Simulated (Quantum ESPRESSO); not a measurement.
## SrO (001), rock salt: the electronic dielectric constant against in-plane strain

How does ε∞, from linear response (ph.x, fixed occupations, ions clamped), follow the in-plane strain?

Calculated with Quantum ESPRESSO 7.5, PBEsol, GBRV 1.5 ultrasoft potentials, cutoff 680 eV, Fermi–Dirac smearing 0.02 eV, k-mesh 8×8×6, no spin polarisation, no spin-orbit coupling.

| in-plane strain (%) | V (Å³/atom) | ε_xx | ε_yy | ε_zz | mean | gap (eV) |
| --- | --- | --- | --- | --- | --- | --- |
| −3 | 16.073 | 3.896 | 3.896 | 3.856 | 3.883 | 3.058 |
| −2 | 16.310 | 3.883 | 3.883 | 3.858 | 3.875 | 3.108 |
| −1 | 16.551 | 3.871 | 3.871 | 3.859 | 3.867 | 3.156 |
| 0 | 16.795 | 3.860 | 3.860 | 3.861 | 3.860 | 3.204 |
| 1 | 17.044 | 3.849 | 3.849 | 3.861 | 3.853 | 3.140 |
| 3 | 17.555 | 3.832 | 3.832 | 3.861 | 3.842 | 3.020 |

**Question.** Give the mean ε∞ and the long-wavelength refractive index at x = 2, a row left out above (x is the first column).

Least squares with ε = e0 + e1 x + e2 x² gives e0 = 3.8599, e1 = −0.0068714 and e2 = 0.0002976. At x = 2 this is 3.847, so n = √ε = 1.961 as an average over directions. The run itself gives 3.847, so the estimate misses by 0.000, a rounding's worth.

Along the table the mean ε∞ doesn't follow the smallest gap simply. Semilocal functionals tend to give ε∞ too large, the k-mesh wasn't converged for it (a zone-centred mesh of this size overestimates it where the gap is small), and polar lattice vibrations add to the static constant, which isn't calculated here.

Wall times in the study that this comes from, which may hold more runs than are used here (Quantum ESPRESSO's pw.x, PBEsol, SrO, cutoff 680.3 eV), all on 4 MPI ranks of Arm Neoverse V1, shared host:

| run | atoms | k-mesh | runs | wall time |
| --- | --- | --- | --- | --- |
| cell relaxation | 2 | 9×9×9 | 1 | 8.2 s |
| cell relaxation, bands at fixed density and linear response | 4 | 8×8×6 | 7 | 2.5 to 3.1 min each |
